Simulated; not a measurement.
**SnGe (model cell, started as rocksalt type): a soft mode frozen in**

Aim: this structure of SnGe (model cell, started as rocksalt type) is to be tested for unstable modes, and one is followed downhill.

Program: an electronic-structure code. Level of theory: DFT PBEsol, scalar-relativistic, plane waves, PAW. Results are calculated unless marked as measured.

The structure was built from a prototype and need not be the compound's stable phase.

## 1. Starting point

Symmetry: Fm-3m, No. 225, cubic system. The conventional cell has a = 5.704 Å, b = 5.704 Å, c = 5.704 Å, α = 90.00°, β = 90.00°, γ = 90.00°. Nearest to Sn lie 6 Ge at 2.85 Å. Nearest to Ge lie 6 Sn at 2.85 Å. Farther neighbours are not listed.

## 2. The dispersion

The cell comes from relaxations at this level that are not shown. Stability and thermal properties need the whole zone. Linear response on a 4×4×4 q mesh gives force constants as far as a supercell of that size would.

The input, input.yaml:

```yaml
crystal:
  lattice:
    - [0.0, 2.8519116412, 2.8519116412]
    - [2.8519116412, 0.0, 2.8519116412]
    - [2.8519116412, 2.8519116412, 0.0]
  atoms:
    - { symbol: Sn, position: [0.0, 0.0, 0.0] }
    - { symbol: Ge, position: [0.5, 0.5, 0.5] }
kpoints:
  mp_grid: { grid: [12, 12, 12] }
hamiltonian:
  xc: pbesol
scf:
  occupations: { method: methfessel_paxton, width: 0.15 }
output:
  eigenvalues: true
phonons:
  method: dfpt
  qmesh: [4, 4, 4]
  temperatures: { t_max: 1000, t_step: 50 }
  qpath:
    path:
      - [[0.0, 0.0, 0.0], [0.5, 0.0, 0.5], [0.625, 0.25, 0.625]]
      - [[0.375, 0.375, 0.75], [0.0, 0.0, 0.0], [0.5, 0.5, 0.5], [0.5, 0.25, 0.75], [0.5, 0.0, 0.5]]
    npoints: 10
```

Run with:

```bash
$ dft run input.yaml --threads 4 --pin off --max-ram 7168MiB --backend cpu --events-out ev --progress --plain --runs-dir out
```

Numbers of over 12 decimals in the logs are rounded to 6 here.

Output:

```text
Engine: dft, aarch64-unknown-linux-gnu
Pseudopotentials: kind: paw
Pseudopotential: Sn, paw, valence charge 14, recommended cutoff 420 eV (normal), Sn.paw
Pseudopotential: Ge, paw, valence charge 14, recommended cutoff 420 eV (normal), Ge.paw
Functional definition: PBEsol
  exchange = pbesol_x
  correlation = pbesol_c
Crystal: 2 atoms, lattice volume = 46.391 Å³
Basis set: ecut = 420 eV, 893 PW (Γ), exchange–correlation on 54×54×54 points (8 copies of the dense FFT grid, shifted against one another)
Bands: 18, of which v1, the nominal top of the filled ones, is band 14 counted from 1 (13 counted from 0)
Symmetry: 48 space group operations
k-points: 72 of 1728
Non-local potential: Sn, projectors of the file, l = 0: 2, l = 1: 2, l = 2: 2, l = 3: 2
Non-local potential: Ge, projectors of the file, l = 0: 2, l = 1: 2, l = 2: 3, l = 3: 1
PAW form: soft (Blöchl's): semilocal exchange-correlation on the pseudo side does not see the compensation charge
PAW frozen core: Sn, regenerated for the run's functional, and the local potential with it (the file was generated under x = pbe(κ = 0.804, μ = 0.219515), c = pbe(β = 0.066725))
PAW frozen core: Ge, regenerated for the run's functional, and the local potential with it (the file was generated under x = pbe(κ = 0.804, μ = 0.219515), c = pbe(β = 0.066725))
PAW one-centre angular grid: Sn, 590 points (default); XC on 64 Gauss nodes
PAW one-centre angular grid: Ge, 590 points (default); XC on 64 Gauss nodes
Initial density: superposition of atomic densities (neutral atoms: chi_scale 0, normalization atom), corrected by the library's trained network
Initial wavefunctions: pseudopotential atomic-orbital guess
Functional: x = pbesol(κ = 0.804, μ = 0.123457), c = pbesol(β = 0.046)
SCF iter   1: F=—  HF=-10203.028061 eV  |F-HF|=—  |Δ(HF+E_count)|=         —  Δρ=2.72e-3  dr2=3.05e-3  ethr=1.77e-3  ⟨swp⟩=5.3  Hψ=6018  notcnv=0
preconditioner: auto → Kerker (q_TF=auto, 2.508 Å⁻¹)  [metal: Δε(μ)=0.046 eV  Ē_g=21.855 eV  σ=0.150 eV  W_gap=0.26  n_scr=14 (ndim 8)  ℏωp=28.8 eV  f_vac=0.000  D(μ)=1.24/eV (n_scr^D=8)]
SCF iter   2: F=—  HF=-10203.026174 eV  |F-HF|=—  |Δ(HF+E_count)|=   1.89e-3  S|Δr|=    0.00e0  Δρ=1.76e-3  dr2=1.35e-3  ethr=1.09e-5  ⟨swp⟩=2.4  Hψ=2873  notcnv=0
SCF iter   3: F=—  HF=-10203.025928 eV  |F-HF|=—  |Δ(HF+E_count)|=   2.45e-4  S|Δr|=    0.00e0  Δρ=5.76e-4  dr2=1.56e-4  ethr=4.82e-6  ⟨swp⟩=2.0  Hψ=1920  notcnv=0
SCF iter   4: F=—  HF=-10203.025872 eV  |F-HF|=—  |Δ(HF+E_count)|=   5.66e-5  S|Δr|=    0.00e0  Δρ=2.58e-4  dr2=4.02e-5  ethr=5.56e-7  ⟨swp⟩=2.5  Hψ=2344  notcnv=0
SCF iter   5: F=—  HF=-10203.025873 eV  |F-HF|=—  |Δ(HF+E_count)|=   1.12e-6  S|Δr|=    0.00e0  Δρ=9.02e-5  dr2=4.43e-6  ethr=1.44e-7  ⟨swp⟩=2.0  Hψ=2077  notcnv=0
SCF iter   6: F=—  HF=-10203.025870 eV  |F-HF|=—  |Δ(HF+E_count)|=   2.40e-6  S|Δr|=    0.00e0  Δρ=8.52e-5  dr2=1.65e-6  ethr=1.58e-8  ⟨swp⟩=2.0  Hψ=2294  notcnv=0
SCF iter   7: F=—  HF=-10203.025869 eV  |F-HF|=—  |Δ(HF+E_count)|=   1.07e-6  S|Δr|=    0.00e0  Δρ=2.10e-5  dr2=1.15e-7  ethr=5.91e-9  ⟨swp⟩=2.0  Hψ=2080  notcnv=0
SCF iter   8: F=—  HF=-10203.025869 eV  |F-HF|=—  |Δ(HF+E_count)|=   1.01e-7  S|Δr|=    0.00e0  Δρ=2.68e-6  dr2=5.48e-9  ethr=4.10e-10  ⟨swp⟩=2.0  Hψ=2293  notcnv=0
SCF iter   9: F=—  HF=-10203.025869 eV  |F-HF|=—  |Δ(HF+E_count)|=  4.15e-10  S|Δr|=    0.00e0  Δρ=1.92e-6  dr2=1.35e-9  ethr=1.96e-11  ⟨swp⟩=2.0  Hψ=2247  notcnv=0
SCF iter  10: F=—  HF=-10203.025869 eV  |F-HF|=—  |Δ(HF+E_count)|=  7.60e-10  S|Δr|=    0.00e0  Δρ=1.89e-7  dr2=1.42e-11  ethr=4.82e-12  ⟨swp⟩=2.0  Hψ=1956  notcnv=0
SCF iter  11: F=-10203.025869 eV  HF=-10203.025869 eV  |F-HF|=0.00e0  |Δ(HF+E_count)|=  7.28e-12  S|Δr|=    0.00e0  Δρ=1.03e-8  dr2=4.68e-14  ethr=1.00e-12  ⟨swp⟩=5.7  Hψ=5444  notcnv=0
SCF 1 converged in 11 iterations: F = -10203.025869 eV  dr2 = 4.68e-14
  greatest PAW one-centre occupation: 0.998 electrons in one spin orbital (limit 2), on the Ge atom at site 1 (counted from 0), in its partial waves of l = 2
Initial density: read from a saved state, or passed on in memory by an earlier SCF of this step, an earlier step, the calling program or the single point that the run made first
iter 1 solved again at ethr=2.33e-7 eV; its pass at ethr=3.10e-3 eV (dr2=6.51e-5 eV) is discarded
SCF iter   1: F=—  HF=-10203.025867 eV  |F-HF|=—  |Δ(HF+E_count)|=         —  Δρ=1.06e-6  dr2=4.97e-10  ethr=2.33e-7  ⟨swp⟩=2.4  Hψ=8958  notcnv=0
eigensolver tolerance schedule: the retry pair's looser diagonalisation over-reported the residual by 131142.87 of it (diagonalisation noise at an unbounded share of the residual, at the tolerance the schedule requests for it); recorded, not acted on — ethr = c·dr2/N_el stays at c = 1.0e-1
preconditioner: auto → Kerker (q_TF=auto, 2.508 Å⁻¹)  [metal: Δε(μ)=0.040 eV  Ē_g=21.908 eV  σ=0.150 eV  W_gap=0.22  n_scr=14 (ndim 8)  ℏωp=28.8 eV  f_vac=0.000  D(μ)=1.26/eV (n_scr^D=14)]
SCF iter   2: F=—  HF=-10203.025869 eV  |F-HF|=—  |Δ(HF+E_count)|=   1.74e-6  S|Δr|=    0.00e0  Δρ=5.92e-7  dr2=1.17e-10  ethr=1.77e-12  ⟨swp⟩=4.0  Hψ=3479  notcnv=0
SCF iter   3: F=—  HF=-10203.025869 eV  |F-HF|=—  |Δ(HF+E_count)|=  7.46e-11  S|Δr|=    0.00e0  Δρ=3.57e-7  dr2=4.66e-11  ethr=1.00e-12  ⟨swp⟩=2.5  Hψ=1675  notcnv=0
SCF iter   4: F=—  HF=-10203.025869 eV  |F-HF|=—  |Δ(HF+E_count)|=  2.18e-11  S|Δr|=    0.00e0  Δρ=2.20e-7  dr2=2.08e-11  ethr=1.00e-12  ⟨swp⟩=1.0  Hψ=1296  notcnv=0
SCF iter   5: F=—  HF=-10203.025869 eV  |F-HF|=—  |Δ(HF+E_count)|=  3.64e-12  S|Δr|=    0.00e0  Δρ=1.73e-7  dr2=1.30e-11  ethr=1.00e-12  ⟨swp⟩=2.1  Hψ=2617  notcnv=0
SCF iter   6: F=-10203.025869 eV  HF=-10203.025869 eV  |F-HF|=9.09e-12  |Δ(HF+E_count)|=  3.64e-12  S|Δr|=    0.00e0  Δρ=1.32e-7  dr2=8.09e-12  ethr=1.00e-12  ⟨swp⟩=2.0  Hψ=2383  notcnv=0
SCF 2 converged in 6 iterations: F = -10203.025869 eV  dr2 = 8.09e-12
phonons: the bands overlap, so this run is a metal and interpolates without the dipole-dipole term. If the crystal is really an insulator or semiconductor, its LO-TO splitting is missing
NSCF: frozen V_eff on 72 k-points
NSCF: frozen V_eff on 163 k-points
DFPT response loops at q = (0, 0, 0) (fractional): preconditioner auto → Kerker (q_TF=auto, 2.508 Å⁻¹) (partly filled bands, converged f_vac=0.000); β = 1.00, the filter's whole step (`scf.mixing.beta` (0.50) is not read by the response loops under this deck's `scf.mixing.preconditioner`; to damp them name `kerker` or `kerker_dos`, under which they read `scf.mixing.beta`, and type it under 1.00, their step now; both keys bind the ground state too); Broyden in place of MSR1
NSCF: frozen V_eff on 1872 k-points
DFPT response loops at q = (0, 0, 0.25) (fractional): mixed as the last ones told, above
NSCF: frozen V_eff on 952 k-points
DFPT response loops at q = (0, 0, -0.5) (fractional): mixed as the last ones told, above
NSCF: frozen V_eff on 1020 k-points
DFPT response loops at q = (0, 0.25, 0.25) (fractional): mixed as the last ones told, above
NSCF: frozen V_eff on 3456 k-points
DFPT response loops at q = (0, 0.25, -0.5) (fractional): mixed as the last ones told, above
NSCF: frozen V_eff on 1872 k-points
DFPT response loops at q = (0, 0.25, -0.25) (fractional): mixed as the last ones told, above
NSCF: frozen V_eff on 560 k-points
DFPT response loops at q = (0, -0.5, -0.5) (fractional): mixed as the last ones told, above
NSCF: frozen V_eff on 1020 k-points
DFPT response loops at q = (0.25, -0.5, -0.25) (fractional): mixed as the last ones told, above
SCF converged after 11 iterations
Stability not checked: this state was not tested for a lower state beside it, because cold or Methfessel-Paxton smearing, or corrected tetrahedra, fill the levels in a way that the test cannot read (fill_not_monotonic; see scf.lower_state_search)
Free energy (F): -10203.025869 eV
Harris-Foulkes:  -10203.025869 eV  (|F-HF|=0.00e0)
Internal energy: -10203.026032 eV  (E = F + TS)
E sigma→0 (E₀):  -10203.025910 eV
Entropy (-TS):   0.000163 eV (0.081 meV/atom)
Fermi energy:    10.446090 eV
--- Per-component energies (eV) ---
  E_band       = -204.788288
  E_kinetic    = 298.408985
  E_local      = -3106.677555  (includes V_loc(G=0)·N_el)
  E_nonlocal   = 387.542076
  E_hartree    = 1521.133556
  E_xc         = -454.467443
  E_vxc        = -161.947546  (∫ρ·V_xc dr)
  E_paw        = -6042.300763  (= ΣΔE_a)
  E_vpaw       = -664.381644  (= ΣTr[D̂ρ^β])
  E_aug_tail   = 0.000271  (compensation charges beyond the density's cutoff)
  E_ewald      = -2807.867936
  E_core_change = 1.202776  (= ΣΔE_core)
  E_smearing   = 0.000163  (= −TS)
  E_closure    = -0.000000  (closes the sum)
  Σ components = -10203.025869   (vs F -10203.025869, Δ=0.00e0)
--- Band table (eV; the first three rows and the last of 72) ---
  k-point 0: bands = [... 10 lower, -1.5869, 9.9342, 10.6039, 10.6039, 10.6039, 16.6386, 16.6386, 16.6386]
  k-point 1: bands = [... 10 lower, -1.4927, 8.8067, 10.6071, 10.6071, 11.4826, 16.0777, 16.0777, 16.1513]
  k-point 2: bands = [... 10 lower, -1.2105, 7.3072, 10.6322, 10.6322, 12.1998, 15.0629, 15.0629, 15.4806]
  k-point 71: bands = [... 10 lower, 2.5305, 3.6316, 6.2155, 6.2155, 12.8837, 13.2665, 17.0914, 17.0914]
--- Phonons (Γ-DFPT): 2 representative perturbations + reference (Σ response iterations 6) ---
  ASR residual: 2.696e-5 → 0.000e0 eV/Å²; symmetrization residual: 4.812e-6 eV/Å²
  ASR residual per site (eV/Å²): 7.31e-6 2.70e-5
  Γ frequencies (cm⁻¹): 0.00 0.00 0.00 137.88 137.88 137.88
--- Phonons (arbitrary-q DFPT): 8 irreducible q on the 4×4×4 mesh ---
  q = [0.0000, 0.0000, 0.0000] (star 1, of the zone-centre solve; hermiticity 3.05e-6, symmetrization 4.62e-12): -0.00 -0.00 0.00 137.88 137.88 137.88
  q = [0.0000, 0.0000, 0.2500] (star 8, 2 solved perturbations on 936 of 1728 k-point pairs; hermiticity 1.84e-6, symmetrization 5.10e-12): 57.64 57.64 78.22 103.42 103.42 109.54
  q = [0.0000, 0.0000, -0.5000] (star 4, 2 solved perturbations on 476 of 1728 k-point pairs; hermiticity 8.12e-12, symmetrization 6.69e-12): 92.01 92.01 109.50 109.50 116.83 130.20
  q = [0.0000, 0.2500, 0.2500] (star 6, 4 solved perturbations in 1608 linear systems a pass and spin channel, the states on 510 of 1728 k-point pairs; hermiticity 1.66e-6, symmetrization 8.61e-13): 12.02 12.02 95.09 107.46 142.77 142.77
  q = [0.0000, 0.2500, -0.5000] (star 24, 4 solved perturbations in 5328 linear systems a pass and spin channel, the states on 1728 of 1728 k-point pairs; hermiticity 3.74e-6, symmetrization 3.97e-12): 56.84 68.41 73.99 126.03 133.46 149.84
  q = [0.0000, 0.2500, -0.2500] (star 12, 4 solved perturbations in 2892 linear systems a pass and spin channel, the states on 936 of 1728 k-point pairs; hermiticity 1.95e-6, symmetrization 6.12e-13): 35.74 79.60 103.10 103.43 119.38 137.51
  q = [0.0000, -0.5000, -0.5000] (star 3, 4 solved perturbations in 886 linear systems a pass and spin channel, the states on 280 of 1728 k-point pairs; hermiticity 6.76e-6, symmetrization 1.76e-11): -10.99 -10.99 37.73 152.78 154.62 154.62
  q = [0.2500, -0.5000, -0.2500] (star 6, 4 solved perturbations in 1544 linear systems a pass and spin channel, the states on 510 of 1728 k-point pairs; hermiticity 3.75e-6, symmetrization 8.67e-12): 37.42 37.42 98.37 121.16 145.99 145.99
  sum rule: each row above includes the acoustic sum rule's correction from the zone centre's row sums; it moved no ω² by more than (0.32 cm⁻¹)²
  mesh force constants: q→R imaginary residual 7.94e-18; ASR residual 2.696e-5 → 0.000e0 eV/Å²; symmetrization residual 3.997e-15 eV/Å²
  interpolated dispersion: 62 rows × 6 modes
  density of states and harmonic sums: on the 20×20×20 q-mesh, interpolated from the force constants of a 4×4×4 supercell (no non-analytic term)
  largest difference from the sums on the solved wave vectors: F 2.36e-2 eV, S 3.13e-5 and C_V 7.76e-6 eV/K
  zero-point energy: 0.035704 eV/cell   skipped modes (ω ≤ 0): 27, of them read as no rigid motion or as one in doubt: 24 (5.025e-2 modes/cell left out, lowest -19.95 cm⁻¹)   left out of the sums: 8.44e-3 of the cell's modes: C_V's classical limit lies that fraction below 3 k_B per atom; for a crystal, a wire or a layer, F and S can be off by more, and a phonons.interpolated_qmesh denser along its periods is the remedy for the sampling
```

The job ended after 11 min (4 threads of Arm Neoverse N1, shared host; peak memory 3.5 GiB).

Numbers from this step:

* volume per atom: 23.20 Å³
* gap on the k-mesh: 0 eV
* sum-rule residual before enforcement: 2.70e-5 eV/Å²
* lowest frequency on the path: -19.95 cm⁻¹
* point group: m-3m
* highest frequency on the path or at a solved wavevector: 159 cm⁻¹
* highest optical mode at the zone centre (no LO-TO term): 137.9 cm⁻¹
* lowest optical zone-centre mode: 137.9 cm⁻¹
* lowest mode on the q mesh (acoustic modes at Γ apart): -10.99 cm⁻¹

Frequencies (cm⁻¹) solved at each irreducible wavevector; negative means imaginary. Frequencies by wavevector, by row:

| q in reciprocal lattice units | star | mode 1 | mode 2 | mode 3 | mode 4 | mode 5 | mode 6 |
| --- | --- | --- | --- | --- | --- | --- | --- |
| 0 0 0 | 1 | 0 | 0 | 0 | 137.9 | 137.9 | 137.9 |
| 0 0 0.25 | 8 | 57.6 | 57.6 | 78.2 | 103.4 | 103.4 | 109.5 |
| 0 0 -0.5 | 4 | 92 | 92 | 109.5 | 109.5 | 116.8 | 130.2 |
| 0 0.25 0.25 | 6 | 12 | 12 | 95.1 | 107.5 | 142.8 | 142.8 |
| 0 0.25 -0.5 | 24 | 56.8 | 68.4 | 74 | 126 | 133.5 | 149.8 |
| 0 0.25 -0.25 | 12 | 35.7 | 79.6 | 103.1 | 103.4 | 119.4 | 137.5 |
| 0 -0.5 -0.5 | 3 | -11 | -11 | 37.7 | 152.8 | 154.6 | 154.6 |
| 0.25 -0.5 -0.25 | 6 | 37.4 | 37.4 | 98.4 | 121.2 | 146 | 146 |

Interpolated from a 4×4×4 q mesh. The phonon branches at the labelled points (cm⁻¹):

| point | branch 1 | branch 2 | branch 3 | branch 4 | branch 5 | branch 6 |
| --- | --- | --- | --- | --- | --- | --- |
| Γ | 0 | 0 | 0 | 138 | 138 | 138 |
| halfway | 12 | 12 | 95 | 108 | 143 | 143 |
| X | -11 | -11 | 38 | 153 | 155 | 155 |
| halfway | 31 | 38 | 38 | 145 | 148 | 156 |
| U | 39 | 58 | 75 | 126 | 134 | 159 |
| jump to K | 39 | 58 | 75 | 126 | 134 | 159 |
| halfway | 32 | 81 | 90 | 92 | 110 | 125 |
| Γ | 0 | 0 | 0 | 138 | 138 | 138 |
| halfway | 58 | 58 | 78 | 103 | 103 | 110 |
| L | 92 | 92 | 110 | 110 | 117 | 130 |
| halfway | 66 | 70 | 99 | 111 | 138 | 140 |
| W | 37 | 37 | 98 | 121 | 146 | 146 |
| halfway | 18 | 39 | 65 | 140 | 142 | 156 |
| X | -11 | -11 | 38 | 153 | 155 | 155 |

The phonon branches as a text plot (rows in cm⁻¹):

```
    155 |        ***********                                *****
    148 |       * ***  *    *                           ****  *
    140 |*     * *      **   **       **             ****  ***
    133 | *****          **    *    **  **       *****      **
    125 |       *         ***   *****     *    **  **      *
    118 |  *               * ***  **       *  * ***     ***
    111 |   *  *            *   ****       *** *********
    103 |    **             **** *          * **   ***
     96 |      **              *             **  *    ******
     88 |    **            *    *            * ** **
     81 |        *           *****          * *     *       *
     73 |                 * *                *       **      *
     66 |         **     * *     *         *          *
     58 |   *             *       **        *          *
     51 |           *   **                *             *     *
     43 |               *         **       *             *  *
     36 |  *         ***********    *                    *** ****
     29 |              *        **       **                 *  *
     21 | * ***                   ****                       *
     14 |  *   *      *             *   **                    *
      6 | *           *              *  *                       *
     -1 |*                            **
     -9 |            *                                         **
    -16 |       *****
         Γ           X  U|K            Γ         L        W     X
```

Symmetry leaves 8 wavevectors to solve. The lowest mode among them, the acoustic zeros apart, lies at q = (0, -0.5, -0.5) and is imaginary, 11.0i cm⁻¹, so the energy falls along it. Between them the interpolated path dips to 20i cm⁻¹.

## 3. The mode frozen in, largest atomic shift 0 Å

The mode followed lies at q = (0, -0.5, -0.5) with frequency 11.0i cm⁻¹ and is 2-fold degenerate, the softest among the wavevectors solved. At small amplitude the distorted cell has space group no. 11 by a symmetry search on the positions. The undistorted cell that holds it gives the zero of energy on the same k mesh.

System of this step: SnGe (model cell, started as rocksalt type). The structure is cubic, space group Fm-3m (No. 225). Conventional cell: a = 5.704 Å, b = 5.704 Å, c = 5.704 Å, α = 90.00°, β = 90.00°, γ = 90.00°. Nearest to Sn lie 6 Ge at 2.85 Å. Ge has 6 Sn at 2.85 Å nearest. Farther neighbours are not listed.

The input, input.yaml:

```yaml
crystal:
  lattice:
    - [0.0, -2.8519116412, -2.8519116412]
    - [0.0, 2.8519116412, -2.8519116412]
    - [5.7038232824, 0.0, 0.0]
  atoms:
    - { symbol: Sn, position: [0.5, 0.5, 0.5] }
    - { symbol: Sn, position: [0.0, 0.0, 0.0] }
    - { symbol: Ge, position: [0.5, 0.5, 0.0] }
    - { symbol: Ge, position: [0.0, 0.0, 0.5] }
kpoints:
  mp_grid: { grid: [10, 10, 6] }
hamiltonian:
  xc: pbesol
scf:
  occupations: { method: methfessel_paxton, width: 0.15 }
output:
  forces: true
  stress: true
  eigenvalues: true
```

Output:

```text
[...]
Crystal: 4 atoms, lattice volume = 92.783 Å³
Basis set: ecut = 420 eV, 1827 PW (Γ), exchange–correlation on 54×54×80 points (8 copies of the dense FFT grid, shifted against one another)
Bands: 34, of which v1, the nominal top of the filled ones, is band 28 counted from 1 (27 counted from 0)
Symmetry: 32 space group operations
[...]
k-points: 84 of 600
[...]
k-point 0: bands = [... 24 lower, 7.9694, 7.9694, 9.9357, 10.5961, 10.6106, 10.6106, 13.3518, 16.6358, ... 2 higher]
  k-point 1: bands = [... 24 lower, 8.0934, 8.0934, 8.7813, 10.3316, 10.3316, 12.0330, 13.4651, 15.0008, ... 2 higher]
  k-point 2: bands = [... 24 lower, 7.8695, 8.4546, 8.4546, 9.6994, 9.6994, 12.4388, 13.8050, 14.0664, ... 2 higher]
  k-point 83: bands = [... 24 lower, 6.2195, 6.2195, 6.2195, 6.2195, 12.8828, 12.8828, 13.2604, 13.2604, ... 2 higher]
[key lines of the parts left out:]
SCF converged after 8 iterations
Free energy (F): -20406.030087 eV
Fermi energy:    10.429737 eV
P = ⅓ Tr σ = 0.0686 GPa (0.686 kbar)
```

Wall time 7.2 s (4 threads); peak memory 0.51 GiB; 27 s of CPU time.

This step gave:

```
pressure                         : 0.06855 GPa
energy from the undistorted cell : 0 meV/atom
```

The run ends at a pressure of 0.07 GPa.

(Part 1 of 3 ends here.)

[Logs are printed without paths, hosts, clocks, repeated set-up lines and the standing remarks that a program may print on its own settings, such as how far it seeks lower states.]

[Hosts, paths, dates, database ids (printed as entryN), source tags and the programs' standing remarks are cut or masked in the printed files.]
